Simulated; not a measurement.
**Current against voltage: bond stretched by 0.8 Å, between Au atomic chains**

Aim: the current at finite bias, with the potential solved under it.

Main program and level: unnamed code; DFT PBE, plane waves, PAW; current against voltage, self-consistent under bias.

## (1) The structure

The cell holds 32 atoms: 32 Au. Its edges and angles: a = 6.000 Å, b = 6.000 Å, c = 95.400 Å, α = 90.0°, β = 90.0°, γ = 90.0°. Electrodes: Au atomic chain; the apex atoms were set 3.400 Å apart. Regions: lower lead, 16 atoms (16 Au); upper lead, 16 atoms (16 Au). Vacuum lies along a, b and c.

## (2) The sweep under bias

Vacuum beyond both ends lets the two leads hold different Fermi levels, and the density is solved anew at each bias. Each lead has 16 atoms, since a wire screens slowly.

input.yaml

```yaml
crystal:
  lattice:
    - [6.0, 0.0, 0.0]
    - [0.0, 6.0, 0.0]
    - [0.0, 0.0, 95.4]
  atoms:
    - { symbol: Au, position: [0.5, 0.5, 0.0] }
    - { symbol: Au, position: [0.5, 0.5, 0.027253669] }
    - { symbol: Au, position: [0.5, 0.5, 0.054507338] }
    - { symbol: Au, position: [0.5, 0.5, 0.081761006] }
    - { symbol: Au, position: [0.5, 0.5, 0.109014675] }
    - { symbol: Au, position: [0.5, 0.5, 0.136268344] }
    - { symbol: Au, position: [0.5, 0.5, 0.163522013] }
    - { symbol: Au, position: [0.5, 0.5, 0.190775681] }
    - { symbol: Au, position: [0.5, 0.5, 0.21802935] }
    - { symbol: Au, position: [0.5, 0.5, 0.245283019] }
    - { symbol: Au, position: [0.5, 0.5, 0.272536688] }
    - { symbol: Au, position: [0.5, 0.5, 0.299790356] }
    - { symbol: Au, position: [0.5, 0.5, 0.327044025] }
    - { symbol: Au, position: [0.5, 0.5, 0.354297694] }
    - { symbol: Au, position: [0.5, 0.5, 0.381551363] }
    - { symbol: Au, position: [0.5, 0.5, 0.408805031] }
    - { symbol: Au, position: [0.5, 0.5, 0.444444444] }
    - { symbol: Au, position: [0.5, 0.5, 0.471698113] }
    - { symbol: Au, position: [0.5, 0.5, 0.498951782] }
    - { symbol: Au, position: [0.5, 0.5, 0.526205451] }
    - { symbol: Au, position: [0.5, 0.5, 0.553459119] }
    - { symbol: Au, position: [0.5, 0.5, 0.580712788] }
    - { symbol: Au, position: [0.5, 0.5, 0.607966457] }
    - { symbol: Au, position: [0.5, 0.5, 0.635220126] }
    - { symbol: Au, position: [0.5, 0.5, 0.662473795] }
    - { symbol: Au, position: [0.5, 0.5, 0.689727463] }
    - { symbol: Au, position: [0.5, 0.5, 0.716981132] }
    - { symbol: Au, position: [0.5, 0.5, 0.744234801] }
    - { symbol: Au, position: [0.5, 0.5, 0.77148847] }
    - { symbol: Au, position: [0.5, 0.5, 0.798742138] }
    - { symbol: Au, position: [0.5, 0.5, 0.825995807] }
    - { symbol: Au, position: [0.5, 0.5, 0.853249476] }
kpoints:
  mp_grid: { grid: [1, 1, 1] }
scf:
  occupations: { method: fermi_dirac, width: 0.1 }
hamiltonian:
  xc: pbe
output:
  current_voltage:
    leads: [[9, 10], [21, 22]]
    bias: [0.3, 0.6, 1.0, 1.5]
    electrode_ends: [15, 16]
    kmesh: [1, 1]
  write_potential: true
  write_density: true
  volumetric_format: npy
basis:
  ecutwfc: "340 eV"
```

Started as:

```console
$ dft run input.yaml --threads 8 --pin off --max-ram 16384MiB --backend cpu --events-out ev --progress --plain --runs-dir out
```

Numbers of over 12 decimals in the logs are rounded to 6 here.

Log:

```text
Warning: basis.ecutwfc = 340 eV is below the records' recommended 420 eV, and the density's cutoff is lower with it unless basis.ecutrho_ratio is high enough to keep the records' density cutoff: compare with a run at a higher cutoff
Engine: dft, x86_64-unknown-linux-gnu
Pseudopotentials: kind: paw
Pseudopotential: Au, paw, valence charge 19, recommended cutoff 420 eV (normal), Au.paw
Functional definition: PBE
  parameter kappa = 0.804
  parameter beta = 0.066725
  exchange = pbe_x(kappa = kappa, mu = beta*pi^2/3)
  correlation = pbe_c(beta = beta)
Crystal: 32 atoms, lattice volume = 3434.400 Å³
Basis set: ecut = 340 eV, 48699 PW (Γ)
Bands: 365, of which v1, the nominal top of the filled ones, is band 304 counted from 1 (303 counted from 0)
Symmetry: 16 space group operations
Space group: P4/mmm (ITA 123), of the structure as read, at distance tolerance 1.5e-4 Å
k-points: 1
Non-local potential: Au, projectors of the file, l = 0: 3, l = 1: 2, l = 2: 2, l = 3: 1
PAW form: soft (Blöchl's): semilocal exchange-correlation on the pseudo side does not see the compensation charge
PAW one-centre angular grid: Au, 590 points (default); XC on 64 Gauss nodes
Initial density: superposition of atomic densities (neutral atoms: chi_scale 0, normalization atom), corrected by the library's trained network
Initial wavefunctions: pseudopotential atomic-orbital guess
Functional: x = pbe(κ = 0.804, μ = 0.219515), c = pbe(β = 0.066725)
SCF iter   1: F=—  HF=-420733.632381 eV  |F-HF|=—  |Δ(HF+E_count)|=         —  Δρ=2.47e-3  dr2=3.00e0  ethr=1.77e-3  ⟨swp⟩=7.0  Hψ=1531  notcnv=0  defer=1
preconditioner: auto → LDOS  [insulator: Δε(μ)=0.237 eV  Ē_g=6.396 eV  σ=0.100 eV  W_gap=0.50  n_scr=446 (ndim 8)  ℏωp=11.9 eV  f_vac=0.651  D(μ)=40.45/eV (n_scr^D=168)  ε∞_Penn≈4.5  β→1.0]
SCF iter   2: F=—  HF=-420733.614873 eV  |F-HF|=—  |Δ(HF+E_count)|=   1.75e-2  Δρ=1.34e-3  dr2=1.51e-1  ethr=4.93e-4  ⟨swp⟩=2.0  Hψ=423  notcnv=0  defer=40
SCF iter   3: F=—  HF=-420733.617753 eV  |F-HF|=—  |Δ(HF+E_count)|=   2.88e-3  Δρ=1.08e-3  dr2=9.34e-2  ethr=2.49e-5  ⟨swp⟩=2.0  Hψ=550  notcnv=0  defer=40
SCF iter   4: F=—  HF=-420733.599997 eV  |F-HF|=—  |Δ(HF+E_count)|=   1.78e-2  Δρ=3.08e-4  dr2=1.41e-2  ethr=1.54e-5  ⟨swp⟩=2.0  Hψ=525  notcnv=0  defer=40
SCF iter   5: F=—  HF=-420733.599938 eV  |F-HF|=—  |Δ(HF+E_count)|=   5.93e-5  Δρ=1.86e-4  dr2=3.17e-3  ethr=2.32e-6  ⟨swp⟩=2.0  Hψ=491  notcnv=0  defer=40
SCF iter   6: F=—  HF=-420733.599970 eV  |F-HF|=—  |Δ(HF+E_count)|=   3.19e-5  Δρ=7.56e-5  dr2=5.34e-4  ethr=5.22e-7  ⟨swp⟩=2.0  Hψ=495  notcnv=0  defer=40
SCF iter   7: F=—  HF=-420733.600037 eV  |F-HF|=—  |Δ(HF+E_count)|=   6.70e-5  Δρ=4.01e-5  dr2=1.48e-4  ethr=8.78e-8  ⟨swp⟩=2.0  Hψ=495  notcnv=0  defer=40
SCF iter   8: F=—  HF=-420733.599930 eV  |F-HF|=—  |Δ(HF+E_count)|=   1.07e-4  Δρ=2.13e-5  dr2=3.78e-5  ethr=2.43e-8  ⟨swp⟩=2.0  Hψ=497  notcnv=0  defer=40
SCF iter   9: F=—  HF=-420733.600941 eV  |F-HF|=—  |Δ(HF+E_count)|=   1.01e-3  Δρ=9.57e-6  dr2=8.09e-6  ethr=6.21e-9  ⟨swp⟩=2.0  Hψ=543  notcnv=0  defer=30
SCF iter  10: F=—  HF=-420733.600943 eV  |F-HF|=—  |Δ(HF+E_count)|=   2.02e-6  Δρ=4.69e-6  dr2=2.45e-6  ethr=1.33e-9  ⟨swp⟩=2.0  Hψ=497  notcnv=0  defer=30
SCF iter  11: F=—  HF=-420733.600943 eV  |F-HF|=—  |Δ(HF+E_count)|=   4.60e-7  Δρ=2.24e-6  dr2=5.71e-7  ethr=4.03e-10  ⟨swp⟩=2.0  Hψ=497  notcnv=0  defer=30
SCF iter  12: F=—  HF=-420733.600943 eV  |F-HF|=—  |Δ(HF+E_count)|=   5.44e-8  Δρ=9.54e-7  dr2=1.13e-7  ethr=9.40e-11  ⟨swp⟩=2.0  Hψ=495  notcnv=0  defer=30
SCF iter  13: F=-420733.600943 eV  HF=-420733.600943 eV  |F-HF|=3.78e-9  |Δ(HF+E_count)|=   1.44e-7  Δρ=4.00e-7  dr2=2.21e-8  ethr=1.64e-11  ⟨swp⟩=14.0  Hψ=1325  notcnv=0
smearing: bands 300 to 304 share 8.074 electrons (they would hold 8.000 with every lower band full and every higher one empty; bands counted from 0; each is filled to between 0.7964 and 0.8317 of a full level; at each k-point the levels lie within 2.3e-2 eV, against a smearing width of 0.1000 eV). The entropy term TS of this state is 1.4772 eV
SCF 1 converged in 13 iterations: F = -420733.600943 eV  dr2 = 2.21e-8
  greatest PAW one-centre occupation: 1.001 electrons in one spin orbital (limit 2), on the Au atom at site 30 (counted from 0), in its partial waves of l = 0
bias +0 V, iteration  1: dr2 5.38e1 eV, mean Fermi level -2.3553 eV
bias +0 V, iteration  2: dr2 1.09e1 eV, mean Fermi level -2.3968 eV
bias +0 V, iteration  3: dr2 8.43e-1 eV, mean Fermi level -2.3539 eV
bias +0 V, iteration  4: dr2 3.83e-1 eV, mean Fermi level -2.3716 eV
bias +0 V, iteration  5: dr2 6.60e-1 eV, mean Fermi level -2.3780 eV
bias +0 V, iteration  6: dr2 8.47e-2 eV, mean Fermi level -2.3754 eV
bias +0 V, iteration  7: dr2 1.38e-2 eV, mean Fermi level -2.3757 eV
bias +0 V, iteration  8: dr2 3.87e-4 eV, mean Fermi level -2.3745 eV
bias +0 V, iteration  9: dr2 6.70e-4 eV, mean Fermi level -2.3751 eV
bias +0 V, iteration 10: dr2 1.33e-4 eV, mean Fermi level -2.3752 eV
bias +0 V, iteration 11: dr2 1.17e-4 eV, mean Fermi level -2.3752 eV
bias +0 V, iteration 12: dr2 2.74e-5 eV, mean Fermi level -2.3752 eV
bias +0 V, iteration 13: dr2 1.63e-5 eV, mean Fermi level -2.3752 eV
bias +0 V, iteration 14: dr2 6.36e-6 eV, mean Fermi level -2.3752 eV
bias +0 V, iteration 15: dr2 1.72e-6 eV, mean Fermi level -2.3752 eV
bias +0 V, iteration 16: dr2 4.53e-7 eV, mean Fermi level -2.3752 eV
bias +0 V, iteration 17: dr2 1.31e-7 eV, mean Fermi level -2.3752 eV
bias +0 V, iteration 18: dr2 8.62e-8 eV, mean Fermi level -2.3752 eV
bias +0.3 V, iteration  1: dr2 1.06e2 eV, mean Fermi level -2.2904 eV
bias +0.3 V, iteration  2: dr2 7.41e0 eV, mean Fermi level -2.3685 eV
bias +0.3 V, iteration  3: dr2 4.65e0 eV, mean Fermi level -2.3732 eV
bias +0.3 V, iteration  4: dr2 2.32e0 eV, mean Fermi level -2.3760 eV
bias +0.3 V, iteration  5: dr2 1.67e0 eV, mean Fermi level -2.3804 eV
bias +0.3 V, iteration  6: dr2 2.46e0 eV, mean Fermi level -2.3727 eV
bias +0.3 V, iteration  7: dr2 5.04e-2 eV, mean Fermi level -2.3741 eV
bias +0.3 V, iteration  8: dr2 2.51e-2 eV, mean Fermi level -2.3727 eV
bias +0.3 V, iteration  9: dr2 1.14e-1 eV, mean Fermi level -2.3699 eV
bias +0.3 V, iteration 10: dr2 4.74e-2 eV, mean Fermi level -2.3720 eV
bias +0.3 V, iteration 11: dr2 5.01e-2 eV, mean Fermi level -2.3695 eV
bias +0.3 V, iteration 12: dr2 8.48e-3 eV, mean Fermi level -2.3697 eV
bias +0.3 V, iteration 13: dr2 9.51e-3 eV, mean Fermi level -2.3694 eV
bias +0.3 V, iteration 14: dr2 1.09e-3 eV, mean Fermi level -2.3697 eV
bias +0.3 V, iteration 15: dr2 1.18e-3 eV, mean Fermi level -2.3705 eV
bias +0.3 V, iteration 16: dr2 4.82e-4 eV, mean Fermi level -2.3702 eV
bias +0.3 V, iteration 17: dr2 2.29e-4 eV, mean Fermi level -2.3702 eV
bias +0.3 V, iteration 18: dr2 1.40e-4 eV, mean Fermi level -2.3702 eV
bias +0.3 V, iteration 19: dr2 3.31e-5 eV, mean Fermi level -2.3702 eV
bias +0.3 V, iteration 20: dr2 1.45e-5 eV, mean Fermi level -2.3702 eV
bias +0.3 V, iteration 21: dr2 5.41e-6 eV, mean Fermi level -2.3703 eV
bias +0.3 V, iteration 22: dr2 4.12e-6 eV, mean Fermi level -2.3702 eV
[...]
bias +1.5 V, iteration 38: dr2 8.89e-6 eV, mean Fermi level -2.2578 eV
bias +1.5 V, iteration 39: dr2 3.05e-5 eV, mean Fermi level -2.2579 eV
bias +1.5 V, iteration 40: dr2 6.95e-6 eV, mean Fermi level -2.2578 eV
bias +1.5 V, iteration 41: dr2 3.40e-6 eV, mean Fermi level -2.2578 eV
bias +1.5 V, iteration 42: dr2 3.32e-6 eV, mean Fermi level -2.2578 eV
bias +1.5 V, iteration 43: dr2 5.85e-7 eV, mean Fermi level -2.2578 eV
bias +1.5 V, iteration 44: dr2 1.04e-6 eV, mean Fermi level -2.2578 eV
bias +1.5 V, iteration 45: dr2 4.07e-7 eV, mean Fermi level -2.2578 eV
bias +1.5 V, iteration 46: dr2 1.11e-6 eV, mean Fermi level -2.2578 eV
bias +1.5 V, iteration 47: dr2 2.63e-7 eV, mean Fermi level -2.2578 eV
bias +1.5 V, iteration 48: dr2 5.22e-7 eV, mean Fermi level -2.2578 eV
bias +1.5 V, iteration 49: dr2 6.40e-8 eV, mean Fermi level -2.2578 eV
transmission: 8 of 50 steps passed
transmission: 15 of 50 steps passed
[...]
transmission: 51 of 51 steps passed
WARN: The output density's exchange-correlation potential varies sharply where the density is thin. Do not read a vacuum level from v_tot or v_xc, or from such a field of the output density. On a cell that repeats whose density bears no net charge and no dipole along the vacuum's axis use v_es (v_loc + v_h of the components); under efield.dipole_correction with no amplitude use v_es + v_field, which holds any externa [...]
SCF converged after 13 iterations
Free energy (F): -420733.600943 eV
Harris-Foulkes:  -420733.600943 eV  (|F-HF|=3.78e-9)
Internal energy: -420732.123759 eV  (E = F + TS)
E sigma→0 (E₀):  -420732.862351 eV
Entropy (-TS):   -1.477185 eV (-46.162 meV/atom)
Fermi energy:    -2.397486 eV
--- Per-component energies (eV) ---
  E_band       = -19004.644036
  E_kinetic    = 19373.689603
  E_local      = -351019.814150  (includes V_loc(G=0)·N_el)
  E_nonlocal   = 2397.699399
  E_hartree    = 165293.759398
  E_xc         = -7223.637430
  E_vxc        = -8698.336509  (∫ρ·V_xc dr)
  E_paw        = -310651.845142  (= ΣΔE_a)
  E_vpaw       = -11645.518465  (= ΣTr[D̂ρ^β])
  E_aug_tail   = 0.118421  (compensation charges beyond the density's cutoff)
  E_ewald      = 61097.906141
  E_smearing   = -1.477185  (= −TS)
  E_closure    = 0.000000  (closes the sum)
  Σ components = -420733.600943   (vs F -420733.600943, Δ=0.00e0)
--- Band table (eV) ---
  k-point 0: bands = [... 300 lower, -2.5572, -2.5401, -2.5401, -2.5339, -2.5339, -2.4663, -2.2448, -2.1124, ... 57 higher]
--- Current–voltage curve ---
  leads      : [9, 10] from 95.40 to 134.40 and [21, 22] from 137.80 to 176.80 Å, reservoirs outside 120.22 and 151.98
  electrodes : end at 134.40 and 137.80 Å
  density    : 401 bands, filled at a thermal energy of 2.585e-2 eV; current at 300 K
  bias (V)   current (A)   every other point   every other energy   edges, levels   drop (V)   electrons moved   misfit (meV)   iterations
        +0      0.0000e0                   -             0.0000e0        0.0000e0     +0.000            0.00e0           51.6   18
      +0.3     1.8140e-5                   -            1.8142e-5       7.4311e-9     +0.155           1.03e-2           61.3   28
      +0.6     3.3885e-5                   -            3.3870e-5       1.5007e-8     +0.343           2.32e-2           85.4   37
        +1     5.4440e-5                   -            5.4463e-5       1.9611e-8     +0.523           3.59e-2          135.0   54
      +1.5     8.0721e-5                   -            8.0698e-5       2.1514e-9     +0.683           4.78e-2          156.3   49
  At 0 V the conductance is 7.6251e-5 S, 2.1181e14 S/m².
```

Wall time 22 min (8 threads of Intel Xeon at 2.70GHz, shared host); peak memory 4.9 GiB; 2.2 h of CPU time.

This step gave:

- conductance at zero bias: 0.9841 G₀
- current at the highest bias: 80.72 μA
- largest misfit of the leads: 156.2 meV

Cell area 36.000 Å^2. Table of current through one cell by bias:

| bias (V) | current through one cell (μA) |
| --- | --- |
| 0.000 | 0 |
| 0.300 | 18.1 |
| 0.600 | 33.9 |
| 1.000 | 54.4 |
| 1.500 | 80.7 |

Bias 0 V. Table of transmission and channels at 0 V by energy, zero at the mean Fermi level:

| energy (eV) | transmission | channels, lower lead | channels, upper lead |
| --- | --- | --- | --- |
| -0.259 | 1.32 | 4 | 4 |
| -0.233 | 1.33 | 4 | 4 |
| -0.207 | 1.34 | 4 | 4 |
| -0.181 | 1.35 | 4 | 4 |
| -0.155 | 1.38 | 4 | 4 |
| -0.129 | 1.55 | 4 | 4 |
| -0.103 | 1.14 | 3 | 3 |
| -0.078 | 1.14 | 3 | 3 |
| -0.052 | 1.14 | 3 | 3 |
| -0.026 | 1.14 | 3 | 3 |
| 0.000 | 1.10 | 3 | 3 |
| 0.026 | 0.740 | 1 | 1 |
| 0.052 | 0.740 | 1 | 1 |
| 0.078 | 0.739 | 1 | 1 |
| 0.103 | 0.739 | 1 | 1 |
| 0.129 | 0.737 | 1 | 1 |
| 0.155 | 0.736 | 1 | 1 |
| 0.181 | 0.734 | 1 | 1 |
| 0.207 | 0.733 | 1 | 1 |
| 0.233 | 0.731 | 1 | 1 |
| 0.259 | 0.729 | 1 | 1 |

Bias 0.6 V. Transmission and channels at 0.6 V against energy, zero at the mean Fermi level:

| energy (eV) | transmission | channels, lower lead | channels, upper lead |
| --- | --- | --- | --- |
| -0.569 | 1.24 | 6 | 4 |
| -0.543 | 1.28 | 4 | 4 |
| -0.517 | 1.31 | 4 | 4 |
| -0.465 | 1.35 | 4 | 4 |
| -0.439 | 1.36 | 4 | 4 |
| -0.414 | 1.39 | 4 | 4 |
| -0.388 | 1.44 | 4 | 4 |
| -0.362 | 1.09 | 4 | 3 |
| -0.310 | 1.04 | 4 | 3 |
| -0.284 | 0.968 | 4 | 3 |
| -0.259 | 0.633 | 4 | 1 |
| -0.233 | 0.638 | 4 | 1 |
| -0.207 | 0.646 | 4 | 1 |
| -0.181 | 0.655 | 4 | 1 |
| -0.129 | 0.677 | 4 | 1 |
| -0.103 | 0.690 | 4 | 1 |
| -0.078 | 0.702 | 4 | 1 |
| -0.052 | 0.713 | 4 | 1 |
| -0.026 | 0.723 | 4 | 1 |
| 0.000 | 0.730 | 4 | 1 |
| 0.026 | 0.734 | 4 | 1 |
| 0.052 | 0.736 | 4 | 1 |
| 0.078 | 0.736 | 4 | 1 |
| 0.103 | 0.731 | 4 | 1 |
| 0.129 | 0.726 | 3 | 1 |
| 0.181 | 0.731 | 3 | 1 |
| 0.207 | 0.733 | 3 | 1 |
| 0.233 | 0.734 | 3 | 1 |
| 0.259 | 0.735 | 3 | 1 |
| 0.284 | 0.736 | 1 | 1 |
| 0.310 | 0.736 | 1 | 1 |
| 0.362 | 0.736 | 1 | 1 |
| 0.388 | 0.736 | 1 | 1 |
| 0.414 | 0.735 | 1 | 1 |
| 0.439 | 0.735 | 1 | 1 |
| 0.465 | 0.735 | 1 | 1 |
| 0.517 | 0.735 | 1 | 1 |
| 0.543 | 0.735 | 1 | 1 |
| 0.569 | 0.735 | 1 | 1 |

Bias 1.5 V. Table of transmission and channels at 1.5 V by energy, zero at the mean Fermi level:

| energy (eV) | transmission | channels, lower lead | channels, upper lead |
| --- | --- | --- | --- |
| -1.008 | 0.969 | 5 | 4 |
| -0.931 | 1.11 | 5 | 4 |
| -0.905 | 0.898 | 5 | 4 |
| -0.827 | 1.29 | 6 | 4 |
| -0.801 | 1.11 | 6 | 4 |
| -0.698 | 0.728 | 6 | 3 |
| -0.595 | 0.635 | 6 | 1 |
| -0.491 | 0.615 | 4 | 1 |
| -0.388 | 0.620 | 4 | 1 |
| -0.310 | 0.640 | 4 | 1 |
| -0.207 | 0.661 | 4 | 1 |
| -0.103 | 0.671 | 4 | 1 |
| 0.000 | 0.684 | 4 | 1 |
| 0.103 | 0.697 | 3 | 1 |
| 0.207 | 0.713 | 3 | 1 |
| 0.310 | 0.724 | 1 | 1 |
| 0.388 | 0.732 | 1 | 1 |
| 0.491 | 0.741 | 1 | 1 |
| 0.595 | 0.748 | 1 | 1 |
| 0.698 | 0.755 | 1 | 1 |
| 0.801 | 0.760 | 1 | 1 |
| 0.905 | 0.764 | 1 | 1 |
| 1.008 | 0.767 | 1 | 1 |

The Hartree potential energy less that at 0 V, planar mean by z:

| z (Å) | 0.3 V (eV) | 0.6 V (eV) | 1 V (eV) | 1.5 V (eV) |
| --- | --- | --- | --- | --- |
| 90 | 0.0426 | 0.0944 | 0.185 | 0.314 |
| 95 | 0.145 | 0.300 | 0.526 | 0.824 |
| 100 | 0.151 | 0.311 | 0.548 | 0.859 |
| 105 | 0.133 | 0.278 | 0.493 | 0.783 |
| 110 | 0.105 | 0.220 | 0.386 | 0.590 |
| 115 | 0.0823 | 0.166 | 0.265 | 0.363 |
| 120 | 0.0718 | 0.159 | 0.208 | 0.222 |
| 125 | 0.0824 | 0.156 | 0.221 | 0.226 |
| 130 | 0.0743 | 0.135 | 0.157 | 0.170 |
| 135 | 0.0391 | 0.0921 | 0.113 | 0.0975 |
| 140 | -0.0681 | -0.145 | -0.250 | -0.384 |
| 145 | -0.0815 | -0.173 | -0.289 | -0.425 |
| 150 | -0.0780 | -0.172 | -0.287 | -0.426 |
| 155 | -0.0825 | -0.177 | -0.293 | -0.429 |
| 160 | -0.0942 | -0.196 | -0.320 | -0.461 |
| 165 | -0.111 | -0.224 | -0.359 | -0.517 |
| 170 | -0.131 | -0.257 | -0.404 | -0.576 |
| 175 | -0.140 | -0.272 | -0.426 | -0.605 |
| 180 | -0.0811 | -0.153 | -0.228 | -0.304 |

The electron density less that at 0 V, planar mean (0.3 V) oscillates, so the rows of the table below give means over windows of 5 Å about each position, cut where the curve ends. Its first 14 maxima inside the range that stand out by 2 % of the span (Å: e/Å³): 94.7: 6.7e-5, 100.2: 3.6e-5, 102.7: 3.9e-5, 103.7: 3.6e-5, 105.4: 7.8e-5, 106.3: 4.9e-5, 107.8: 7.0e-5, 108.8: 8.6e-5, 110.7: 8.4e-5, 111.3: 6.8e-5, 113.0: 7.6e-5, 114.0: 1.1e-4, 115.8: 1.0e-4, 116.8: 8.0e-5. Its first 14 minima: 99.2: -7.2e-6, 102.2: -2.5e-5, 103.4: -8.7e-6, 104.7: -2.8e-5, 105.7: -2.4e-5, 107.2: -7.0e-5, 108.5: -4.2e-5, 109.8: -7.1e-5, 111.0: -8.8e-5, 112.3: -8.0e-5, 113.7: -6.8e-5, 114.8: -8.3e-5, 116.1: -6.7e-5, 117.5: -8.8e-5.

The electron density less that at 0 V, planar mean by z; means over each step:

| z (Å) | 0.3 V (e/Å³) | 0.6 V (e/Å³) | 1 V (e/Å³) | 1.5 V (e/Å³) |
| --- | --- | --- | --- | --- |
| 90 | 2.5e-7 | 4.6e-7 | 9.9e-7 | 1.9e-6 |
| 95 | 2.4e-5 | 4.9e-5 | 8.1e-5 | 1.2e-4 |
| 100 | 3.4e-6 | 7.1e-6 | 1.2e-5 | 1.8e-5 |
| 105 | -1.5e-6 | -1.6e-6 | 1.9e-6 | 1.8e-5 |
| 110 | -7.4e-7 | 3.7e-6 | 9.4e-6 | 2.8e-6 |
| 115 | 7.7e-6 | 1.2e-6 | 2.8e-5 | 4.3e-5 |
| 120 | -1.2e-5 | 9.0e-6 | -8.6e-6 | -2.6e-5 |
| 125 | 7.4e-6 | -1.7e-5 | -1.7e-5 | -1.3e-5 |
| 130 | -2.4e-6 | -1.3e-5 | -6.8e-5 | -9.7e-5 |
| 135 | 1.6e-5 | 5.7e-5 | 1.1e-4 | 1.5e-4 |
| 140 | -9.2e-6 | -2.2e-5 | -2.9e-5 | -3.6e-5 |
| 145 | -1.8e-6 | -3.8e-6 | -3.5e-6 | -7.7e-6 |
| 150 | 3.8e-6 | 1.2e-6 | -2.4e-6 | 2.1e-7 |
| 155 | -1.3e-6 | -3.4e-6 | -1.3e-5 | -2.4e-5 |
| 160 | -1.1e-6 | -1.4e-6 | -2.7e-6 | -1.4e-5 |
| 165 | -4.5e-6 | -7.4e-6 | -7.8e-6 | -6.2e-6 |
| 170 | -2.3e-6 | -5.1e-6 | -1.0e-5 | -1.4e-5 |
| 175 | -1.2e-5 | -2.5e-5 | -4.0e-5 | -6.3e-5 |
| 180 | -1.2e-5 | -2.4e-5 | -3.9e-5 | -5.5e-5 |

By hand: at 1.5 V the window reaches from -0.75 to 0.75 eV, and the mean transmission a spin over it is 0.694. With sharp Fermi edges I = G0 × V × T̄ = 77.48 μS × 1.5 V × 0.694 = 80.6 μA, against 80.7 μA from the program at 300 K.

The zero-bias conductance is 0.984 G₀; current over voltage goes 0.780 at +0.3 V, 0.729 at +0.6 V, 0.703 at +1 V and 0.695 at +1.5 V in the same unit. The leads' misfit reaches 156 meV.

(Continued in part 2 of 2.)

[Logs are printed without paths, hosts, clocks, repeated set-up lines and the standing remarks that a program may print on its own settings, such as how far it seeks lower states.]

[Hosts, paths, dates, database ids (printed as entryN), source tags and the programs' standing remarks are cut or masked in the printed files.]
